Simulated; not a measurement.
# Simulated STM of Ni monolayer on Be(0001), started ferromagnetic

What would an STM show on Ni monolayer on Be(0001), started ferromagnetic at several biases?

Calculated with an electronic-structure code; plane-wave DFT, PBE, built-in PAW, in the first sound run; inputs show where later runs differ.

Report form: the programs' logs are mostly left out.

**1. Starting point**

The cell holds 10 atoms: 8 Be and 2 Ni. Cell: a = 4.580 Å, b = 2.290 Å, c = 24.177 Å, α = 90.0°, β = 90.0°, γ = 60.0°. Vacuum lies along c.

**2. Relaxation**

The structure is relaxed first, because levels and dipoles at a surface follow the positions of the outer atoms.

Input file input.yaml:

```yaml
crystal:
  lattice:
    - [4.58, 0.0, 0.0]
    - [1.145, 1.9831981747, 0.0]
    - [0.0, 0.0, 24.17686]
  atoms:
    - { symbol: Be, position: [0.0, 0.0, 0.3515758457] }
    - { symbol: Be, position: [0.5, 0.0, 0.3515758457] }
    - { symbol: Be, position: [0.33333333, 0.66666667, 0.4257879228] }
    - { symbol: Be, position: [0.83333333, 0.66666667, 0.4257879228] }
    - { symbol: Be, position: [0.0, 0.0, 0.5] }
    - { symbol: Be, position: [0.5, 0.0, 0.5] }
    - { symbol: Be, position: [0.33333333, 0.66666667, 0.5742120772] }
    - { symbol: Be, position: [0.83333333, 0.66666667, 0.5742120772] }
    - { symbol: Ni, position: [0.0, 0.0, 0.6484241543], spin: 3.0 }
    - { symbol: Ni, position: [0.5, 0.0, 0.6484241543], spin: 3.0 }
magnetization:
  spin_polarized: true
kpoints:
  mp_grid: { grid: [7, 14, 1] }
hamiltonian:
  xc: pbe
scf:
  occupations: { method: fermi_dirac, width: 0.1 }
  convergence: { dr2_threshold: 1.0e-08 }
efield:
  axis: 3
  dipole_correction: true
  ramp_position: 0.97
  ramp_width: 0.06
relax:
  f_tol: 0.015
  max_steps: 90
  constraints: [{ sites: [0, 1, 2, 3] }]
output:
  write_potential: true
  write_density: true
  volumetric_format: npy
```

Command:

```
dft run input.yaml --threads 4 --pin off --max-ram 6144MiB --backend cpu --events-out ev --progress --plain --runs-dir out
```

Wall time 41 s (4 threads of Intel Xeon Platinum 8375C at 2.90GHz (Ice Lake), shared host); peak memory 0.87 GiB.

Step by step:

```csv
step,energy less that of the first step (eV),largest force component (eV/Å)
1,0.0000,0.0569
2,-0.0012,0.0306
3,-0.0015,0.0078
```

Forces are held to the 4 operations that the run works with; a distortion that breaks them can't arise in this run.

The atoms that moved most (Å):

```csv
atom,dx,dy,dz,length
Ni9,0.000,0.000,0.027,0.027
Ni10,0.000,0.000,0.027,0.027
Be7,0.000,0.000,0.020,0.020
Be8,0.000,0.000,0.020,0.020
Be5,0.000,0.000,0.007,0.007
Be6,0.000,0.000,0.007,0.007
```

This step gave:

```yaml
energy_at_zero_smearing: -12419.5927 eV
work_function_upper_face: 4.983 eV
work_function_lower_face: 5.217 eV
dipole_along_the_normal: 0.01176 e·Å
step_between_the_vacuum_levels: -0.2343 eV
```

The relaxation took 3 steps and lowered the energy by 0.0015 eV; the largest force on the free atoms ends at 0.0078 eV/Å.

The work function of the upper face is 4.98 eV.

**3. Band densities for the images**

This step: plane-wave DFT, PBE, built-in PAW; Tersoff-Hamann images.

In the Tersoff-Hamann model the current follows the density of the states between the Fermi level and the bias, at the tip's place. That density is a faint tail, so the mesh is dense, empty bands are added and converged tightly, and narrow windows give the spectrum.

Input file input.yaml:

```yaml
crystal:
  lattice:
    - [4.58, 0.0, 0.0]
    - [1.145, 1.9831981747, 0.0]
    - [0.0, 0.0, 24.17686]
  atoms:
    - { symbol: Be, position: [0.0, 0.0, 0.3515758457] }
    - { symbol: Be, position: [0.5, 0.0, 0.3515758457] }
    - { symbol: Be, position: [0.33333333, 0.66666667, 0.4257879228] }
    - { symbol: Be, position: [0.83333333, 0.66666667, 0.4257879228] }
    - { symbol: Be, position: [-2.9e-09, 2.9e-09, 0.5002729061] }
    - { symbol: Be, position: [0.4999999971, 2.9e-09, 0.5002729061] }
    - { symbol: Be, position: [0.3333333303, 0.6666666697, 0.5750419698] }
    - { symbol: Be, position: [0.8333333303, 0.6666666697, 0.5750419698] }
    - { symbol: Ni, position: [-8.0e-10, 8.0e-10, 0.6495570523], spin: 3.0 }
    - { symbol: Ni, position: [0.4999999992, 8.0e-10, 0.6495570523], spin: 3.0 }
magnetization:
  spin_polarized: true
kpoints:
  mp_grid: { grid: [18, 30, 1] }
hamiltonian:
  xc: pbe
scf:
  occupations: { method: fermi_dirac, width: 0.05 }
  convergence: { dr2_threshold: 1.0e-09 }
  n_extra_bands: 22
efield:
  axis: 3
  dipole_correction: true
  ramp_position: 0.97
  ramp_width: 0.06
output:
  band_densities:
    - { e_range: [-0.05, 0] }
    - { e_range: [-0.4, 0] }
    - { e_range: [-1.2, 0] }
    - { e_range: [0, 0.05] }
    - { e_range: [0, 0.4] }
    - { e_range: [0, 1.2] }
    - { e_range: [-2.0, -1.8] }
    - { e_range: [-1.8, -1.6] }
    - { e_range: [-1.6, -1.4] }
    - { e_range: [-1.4, -1.2] }
    - { e_range: [-1.2, -1.0] }
    - { e_range: [-1.0, -0.8] }
    - { e_range: [-0.8, -0.6] }
    - { e_range: [-0.6, -0.4] }
    - { e_range: [-0.4, -0.2] }
    - { e_range: [-0.2, 0.0] }
    - { e_range: [0.0, 0.2] }
    - { e_range: [0.2, 0.4] }
    - { e_range: [0.4, 0.6] }
    - { e_range: [0.6, 0.8] }
    - { e_range: [0.8, 1.0] }
    - { e_range: [1.0, 1.2] }
    - { e_range: [1.2, 1.4] }
    - { e_range: [1.4, 1.6] }
    - { e_range: [1.6, 1.8] }
    - { e_range: [1.8, 2.0] }
  band_residual_tolerance: 0.0001
  dos: { projected: true, e_range: [-5, 4] }
  write_potential: true
  write_density: true
  volumetric_format: npy
```

Run time: 3.6 min. Hardware: 4 threads; peak memory 5.4 GiB; 14 min of CPU time.

This step gave:

```
energy at zero smearing        : -12419.5699 eV
work function, upper face      : 4.980 eV
work function, lower face      : 5.257 eV
dipole along the normal        : 0.01387 e·Å
decay constant at -0.05 V      : 1.138 Å⁻¹
decay constant at -0.4 V       : 1.139 Å⁻¹
decay constant at -1.2 V       : 1.180 Å⁻¹
decay constant at +0.05 V      : 1.123 Å⁻¹
decay constant at +0.4 V       : 1.115 Å⁻¹
decay constant at +1.2 V       : 1.124 Å⁻¹
step between the vacuum levels : -0.2762 eV
```

Tip height over the top atom over a1 and a2. Constant current at the density 3.108e-05 e/Å^3, sample bias -0.4 V.

Ten even steps from '_' (3.494 Å) to '@' (3.511 Å):
```
@@%%**::....==##@@%%**::....==##
%%%%**--....--**%%%%**--....--**
####**--..__::++####**--..__::++
++**++--..__..--++**++--..__..--
==++==::..____..==++==::..____..
::----::..____..::----::..____..
..::::....______..::::....______
................................
....____....::::....____....::::
::..____..::----::..____..::----
==::____..--==++==::____..--==++
++--..__..--++**++--..__..--++**
##++::__..--**####++::__..--**##
%%**--....--**%%%%**--....--**%%
@@##==....--**%%@@##==....--**%%
@@%%++::..::++%%@@%%++::..::++%%
```
Columns: a1 from 0 to 0.938; rows upwards: a2 from 0 to 0.938.

Tip height over the top atom over a1 and a2. Constant current at the density 3.108e-05 e/Å^3, sample bias -0.4 V, tip polarisation 0.4 along the up spin.

Values in Å, 16 rows by 16 columns:
```
3.510 3.509 3.505 3.499 3.496 3.497 3.502 3.507 3.510 3.509 3.505 3.499 3.496 3.497 3.502 3.507
3.509 3.509 3.505 3.500 3.496 3.496 3.500 3.505 3.509 3.509 3.505 3.500 3.496 3.496 3.500 3.505
3.506 3.507 3.505 3.500 3.496 3.495 3.498 3.503 3.506 3.507 3.505 3.500 3.496 3.495 3.498 3.503
3.504 3.505 3.504 3.500 3.496 3.494 3.496 3.500 3.504 3.505 3.504 3.500 3.496 3.494 3.496 3.500
3.501 3.503 3.502 3.499 3.496 3.494 3.495 3.497 3.501 3.503 3.502 3.499 3.496 3.494 3.495 3.497
3.498 3.500 3.500 3.498 3.496 3.494 3.494 3.496 3.498 3.500 3.500 3.498 3.496 3.494 3.494 3.496
3.497 3.498 3.498 3.497 3.496 3.495 3.495 3.495 3.497 3.498 3.498 3.497 3.496 3.495 3.495 3.495
3.496 3.496 3.496 3.496 3.496 3.496 3.496 3.496 3.496 3.496 3.496 3.496 3.496 3.496 3.496 3.496
3.497 3.496 3.495 3.495 3.496 3.497 3.498 3.498 3.497 3.496 3.495 3.495 3.496 3.497 3.498 3.498
3.498 3.496 3.495 3.495 3.496 3.498 3.500 3.500 3.498 3.496 3.495 3.495 3.496 3.498 3.500 3.500
3.501 3.498 3.495 3.495 3.496 3.500 3.502 3.503 3.501 3.498 3.495 3.495 3.496 3.500 3.502 3.503
3.504 3.500 3.496 3.495 3.497 3.500 3.504 3.505 3.504 3.500 3.496 3.495 3.497 3.500 3.504 3.505
3.507 3.503 3.498 3.495 3.496 3.500 3.505 3.507 3.507 3.503 3.498 3.495 3.496 3.500 3.505 3.507
3.509 3.505 3.500 3.496 3.496 3.500 3.505 3.509 3.509 3.505 3.500 3.496 3.496 3.500 3.505 3.509
3.510 3.507 3.502 3.497 3.496 3.500 3.505 3.509 3.510 3.507 3.502 3.497 3.496 3.500 3.505 3.509
3.511 3.509 3.504 3.499 3.496 3.498 3.504 3.509 3.511 3.509 3.504 3.499 3.496 3.498 3.504 3.509
```
Columns: a1 from 0 to 0.938; rows upwards: a2 from 0 to 0.938.

Tip height over the top atom over a1 and a2. Constant current at the density 3.728e-05 e/Å^3, sample bias -1.2 V.

Ten even steps from '_' (3.490 Å) to '@' (3.509 Å):
```
@@@@##++====**%%@@@@##++====**%%
%%%%##**++++**##%%%%##**++++**##
##%%##**++++**####%%##**++++**##
**##****++++++****##****++++++**
++++++++++++++++++++++++++++++++
==========++++++==========++++++
----::--==++++==----::--==++++==
--::..::--++++++--::..::--++++++
--..__..::==++++--..__..::==++++
==::____::==****==::____::==****
++--____..==**##++--____..==**##
**==..__..==**##**==..__..==**##
##++::....==**%%##++::....==**%%
%%##==::::==##%%%%##==::::==##%%
@@%%++--::==##@@@@%%++--::==##@@
@@%%**==--==**%%@@%%**==--==**%%
```
Columns: a1 from 0 to 0.938; rows upwards: a2 from 0 to 0.938.

Tip height over the top atom over a1 and a2. Constant current at the density 3.728e-05 e/Å^3, sample bias -1.2 V, tip polarisation 0.4 along the up spin.

Ten even steps from '0' (3.490 Å) to '9' (3.509 Å):
```
9975446899754468
8876556788765567
7876556778765567
6766555667665556
5555555555555555
4444455544444555
3323455433234554
3212355532123555
3101245531012455
4200246642002466
5300146753001467
6410146764101467
7521146875211468
8742247887422478
9853247998532479
9864346898643468
```
Columns: a1 from 0 to 0.938; rows upwards: a2 from 0 to 0.938.

Density over a1 and a2. Constant height 3.5 Å over the top atom, sample bias -1.2 V, tip polarisation 0.4 along the up spin.

Ten even steps from '0' (3.64 × 1e-5 e/Å³) to '9' (3.81 × 1e-5 e/Å³):
```
9975446899754468
9976556799765567
8876556788765567
6766555667665556
5555555555555555
4444455544444555
3223455432234554
3211345532113455
3100245531002455
4200146642001466
5200146752001467
6410146764101467
8521146885211468
9742247997422479
9853247998532479
9964346999643469
```
Columns: a1 from 0 to 0.938; rows upwards: a2 from 0 to 0.938.

The local density of states 4 A over the top atom by energy, zero at the Fermi level; values in e/(Å³ eV):

```csv
energy (eV),mean over the cell,over the first top atom,over the second top atom,over Ni (atom 9),over Be (atom 7)
-1.90,3.6e-5,3.6e-5,3.6e-5,3.6e-5,3.6e-5
-1.70,3.9e-5,3.9e-5,3.9e-5,3.9e-5,3.9e-5
-1.50,4.2e-5,4.2e-5,4.2e-5,4.2e-5,4.2e-5
-1.30,3.9e-5,3.9e-5,3.9e-5,3.9e-5,3.9e-5
-1.10,1.6e-6,1.6e-6,1.6e-6,1.6e-6,1.7e-6
-0.90,1.5e-6,1.5e-6,1.5e-6,1.5e-6,1.6e-6
-0.70,1.5e-6,1.5e-6,1.5e-6,1.5e-6,1.7e-6
-0.50,2.6e-6,2.7e-6,2.7e-6,2.7e-6,2.7e-6
-0.30,1.5e-5,1.5e-5,1.5e-5,1.5e-5,1.5e-5
-0.10,3.5e-5,3.6e-5,3.6e-5,3.6e-5,3.5e-5
-0.03,5.4e-5,5.4e-5,5.4e-5,5.4e-5,5.4e-5
0.03,3.7e-5,3.7e-5,3.7e-5,3.7e-5,3.7e-5
0.10,4.3e-5,4.3e-5,4.3e-5,4.3e-5,4.3e-5
0.30,5.9e-5,6.0e-5,6.0e-5,6.0e-5,5.9e-5
0.50,7.2e-5,7.2e-5,7.2e-5,7.2e-5,7.2e-5
0.70,6.6e-5,6.6e-5,6.6e-5,6.6e-5,6.6e-5
0.90,7.7e-5,7.7e-5,7.7e-5,7.7e-5,7.6e-5
1.10,7.3e-5,7.3e-5,7.3e-5,7.3e-5,7.3e-5
1.30,7.6e-5,7.6e-5,7.6e-5,7.6e-5,7.6e-5
1.50,7.1e-5,7.1e-5,7.1e-5,7.1e-5,7.0e-5
1.70,6.5e-5,6.5e-5,6.5e-5,6.5e-5,6.5e-5
1.90,8.3e-5,8.3e-5,8.3e-5,8.3e-5,8.3e-5
```

Table of spin polarisation of the vacuum states at 4 A by energy, zero at the Fermi level:

```csv
energy (eV),mean over the cell,over the first top atom,over the second top atom,over Ni (atom 9),over Be (atom 7)
-1.90,3.1e-6,3.1e-6,3.1e-6,3.1e-6,3.1e-6
-1.70,-6.3e-6,-6.3e-6,-6.3e-6,-6.3e-6,-6.3e-6
-1.50,-2.3e-6,-2.3e-6,-2.3e-6,-2.3e-6,-2.3e-6
-1.30,-1.8e-6,-1.8e-6,-1.8e-6,-1.8e-6,-1.8e-6
-1.10,-5.2e-7,-2.7e-7,-2.7e-7,-2.7e-7,-8.2e-7
-0.90,-3.6e-6,-3.9e-6,-3.9e-6,-3.9e-6,-3.4e-6
-0.70,1.1e-6,1.4e-6,1.4e-6,1.4e-6,5.2e-7
-0.50,9.7e-7,9.4e-7,9.4e-7,9.4e-7,8.3e-7
-0.30,4.9e-7,3.4e-7,3.4e-7,3.4e-7,5.3e-7
-0.10,-4.3e-7,-5.1e-7,-5.1e-7,-5.1e-7,-4.4e-7
-0.03,-4.7e-7,-6.7e-7,-6.7e-7,-6.7e-7,-4.9e-7
0.03,-4.4e-7,-5.5e-7,-5.5e-7,-5.5e-7,-4.0e-7
0.10,-8.2e-7,-8.4e-7,-8.4e-7,-8.4e-7,-8.1e-7
0.30,-1.4e-6,-1.3e-6,-1.3e-6,-1.3e-6,-1.4e-6
0.50,-1.4e-6,-1.2e-6,-1.2e-6,-1.2e-6,-1.5e-6
0.70,3.5e-7,9.0e-7,9.0e-7,9.0e-7,2.6e-7
0.90,-2.3e-6,-2.6e-6,-2.6e-6,-2.6e-6,-1.9e-6
1.10,-1.2e-6,-2.2e-6,-2.2e-6,-2.2e-6,-7.9e-7
1.30,-7.5e-7,-1.9e-6,-1.9e-6,-1.9e-6,-3.3e-7
1.50,2.2e-7,2.5e-7,2.5e-7,2.5e-7,-2.6e-7
1.70,6.7e-7,8.5e-7,8.5e-7,8.5e-7,1.5e-7
1.90,-9.1e-7,-1.1e-6,-1.1e-6,-1.1e-6,-1.1e-6
```

States from 0 to 0.05 eV. Planar mean of the window's density against height over the top atom:

```csv
height over the top atom (Å),planar mean of the window's density (e/Å³)
1.50,3.5e-4
1.75,2.2e-4
2.00,1.3e-4
2.25,8.0e-5
2.50,4.8e-5
2.75,2.8e-5
3.00,1.7e-5
3.25,9.6e-6
3.50,5.6e-6
3.75,3.2e-6
4.00,1.8e-6
4.25,1.0e-6
4.50,5.9e-7
4.75,3.3e-7
5.00,1.9e-7
5.25,1.0e-7
5.50,5.8e-8
5.75,3.2e-8
6.00,1.8e-8
6.25,1.0e-8
6.50,5.6e-9
6.75,3.1e-9
```

Projected DOS per atom over height of the atomic layer and energy from the Fermi level. Layers: Be2 Be2 Be2 Be2 Ni2 from below.

Values in states/eV, 22 rows by 5 columns, each cell a mean:
```
0.08 0.14 0.08 0.02 0.02
0.05 0.09 0.09 0.04 0.12
0.14 0.09 0.09 0.09 0.13
0.16 0.06 0.07 0.07 0.11
0.03 0.03 0.05 0.16 0.27
0.01 0.01 0.03 0.10 0.27
0.01 0.01 0.03 0.08 0.30
0.01 0.02 0.04 0.08 0.36
0.04 0.04 0.04 0.07 0.51
0.06 0.06 0.09 0.07 1.21
0.07 0.06 0.09 0.05 1.26
0.08 0.07 0.06 0.06 2.62
0.12 0.09 0.04 0.06 2.59
0.17 0.15 0.06 0.08 2.35
0.16 0.13 0.07 0.04 2.97
0.14 0.06 0.06 0.06 2.50
0.20 0.09 0.09 0.11 1.85
0.21 0.15 0.12 0.05 1.64
0.19 0.12 0.15 0.07 1.71
0.18 0.14 0.12 0.11 1.35
0.17 0.15 0.16 0.14 0.99
0.17 0.15 0.16 0.11 0.63
```
Columns: height of the atomic layer (Å) from 8.5 to 15.7; rows upwards: energy from the Fermi level (eV) from -4.97 to 3.92.

Band density in the ca plane at fractional y = 0.000, with atoms of Be and Ni within 0.2 Å of it.

Values in units of 1e-2 Å⁻³, 7 rows by 16 columns, each cell a mean:
```
0.2 0.3 0.2 0.2 0.2 0.2 0.3 0.1 2.5 2.9 0.1 0.0 0.0 0.0 0.0 0.0
0.1 0.2 0.1 0.2 0.2 0.2 0.2 0.1 0.1 0.2 0.1 0.0 0.0 0.0 0.0 0.0
0.2 0.3 0.2 0.2 0.1 0.2 0.3 0.1 1.5 1.8 0.1 0.0 0.0 0.0 0.0 0.0
0.2 0.3 0.3 0.3 0.1 0.2 0.3 0.1 5.3 6.1 0.1 0.0 0.0 0.0 0.0 0.0
0.2 0.3 0.1 0.2 0.2 0.2 0.2 0.1 0.5 0.7 0.1 0.0 0.0 0.0 0.0 0.0
0.1 0.2 0.1 0.2 0.1 0.2 0.2 0.1 0.3 0.4 0.1 0.0 0.0 0.0 0.0 0.0
0.2 0.3 0.2 0.2 0.1 0.2 0.3 0.1 4.5 5.2 0.1 0.0 0.0 0.0 0.0 0.0
```
Columns run along c (16.0 Å, from fractional 0.28 to 0.94 of the cell), rows up along a (4.6 Å). Atoms in or near the plane, at fractional coordinates: Be at (0.35, 0.00), Be at (0.35, 0.50), Be at (0.50, 0.00), Be at (0.50, 0.50), Ni at (0.65, 0.00), Ni at (0.65, 0.50).

[end of part 1 of 2]

[Logs are printed without paths, hosts, clocks, repeated set-up lines and the standing remarks that a program may print on its own settings, such as how far it seeks lower states.]

[Hosts, paths, dates, database ids (printed as entryN), source tags and the programs' standing remarks are cut or masked in the printed files.]
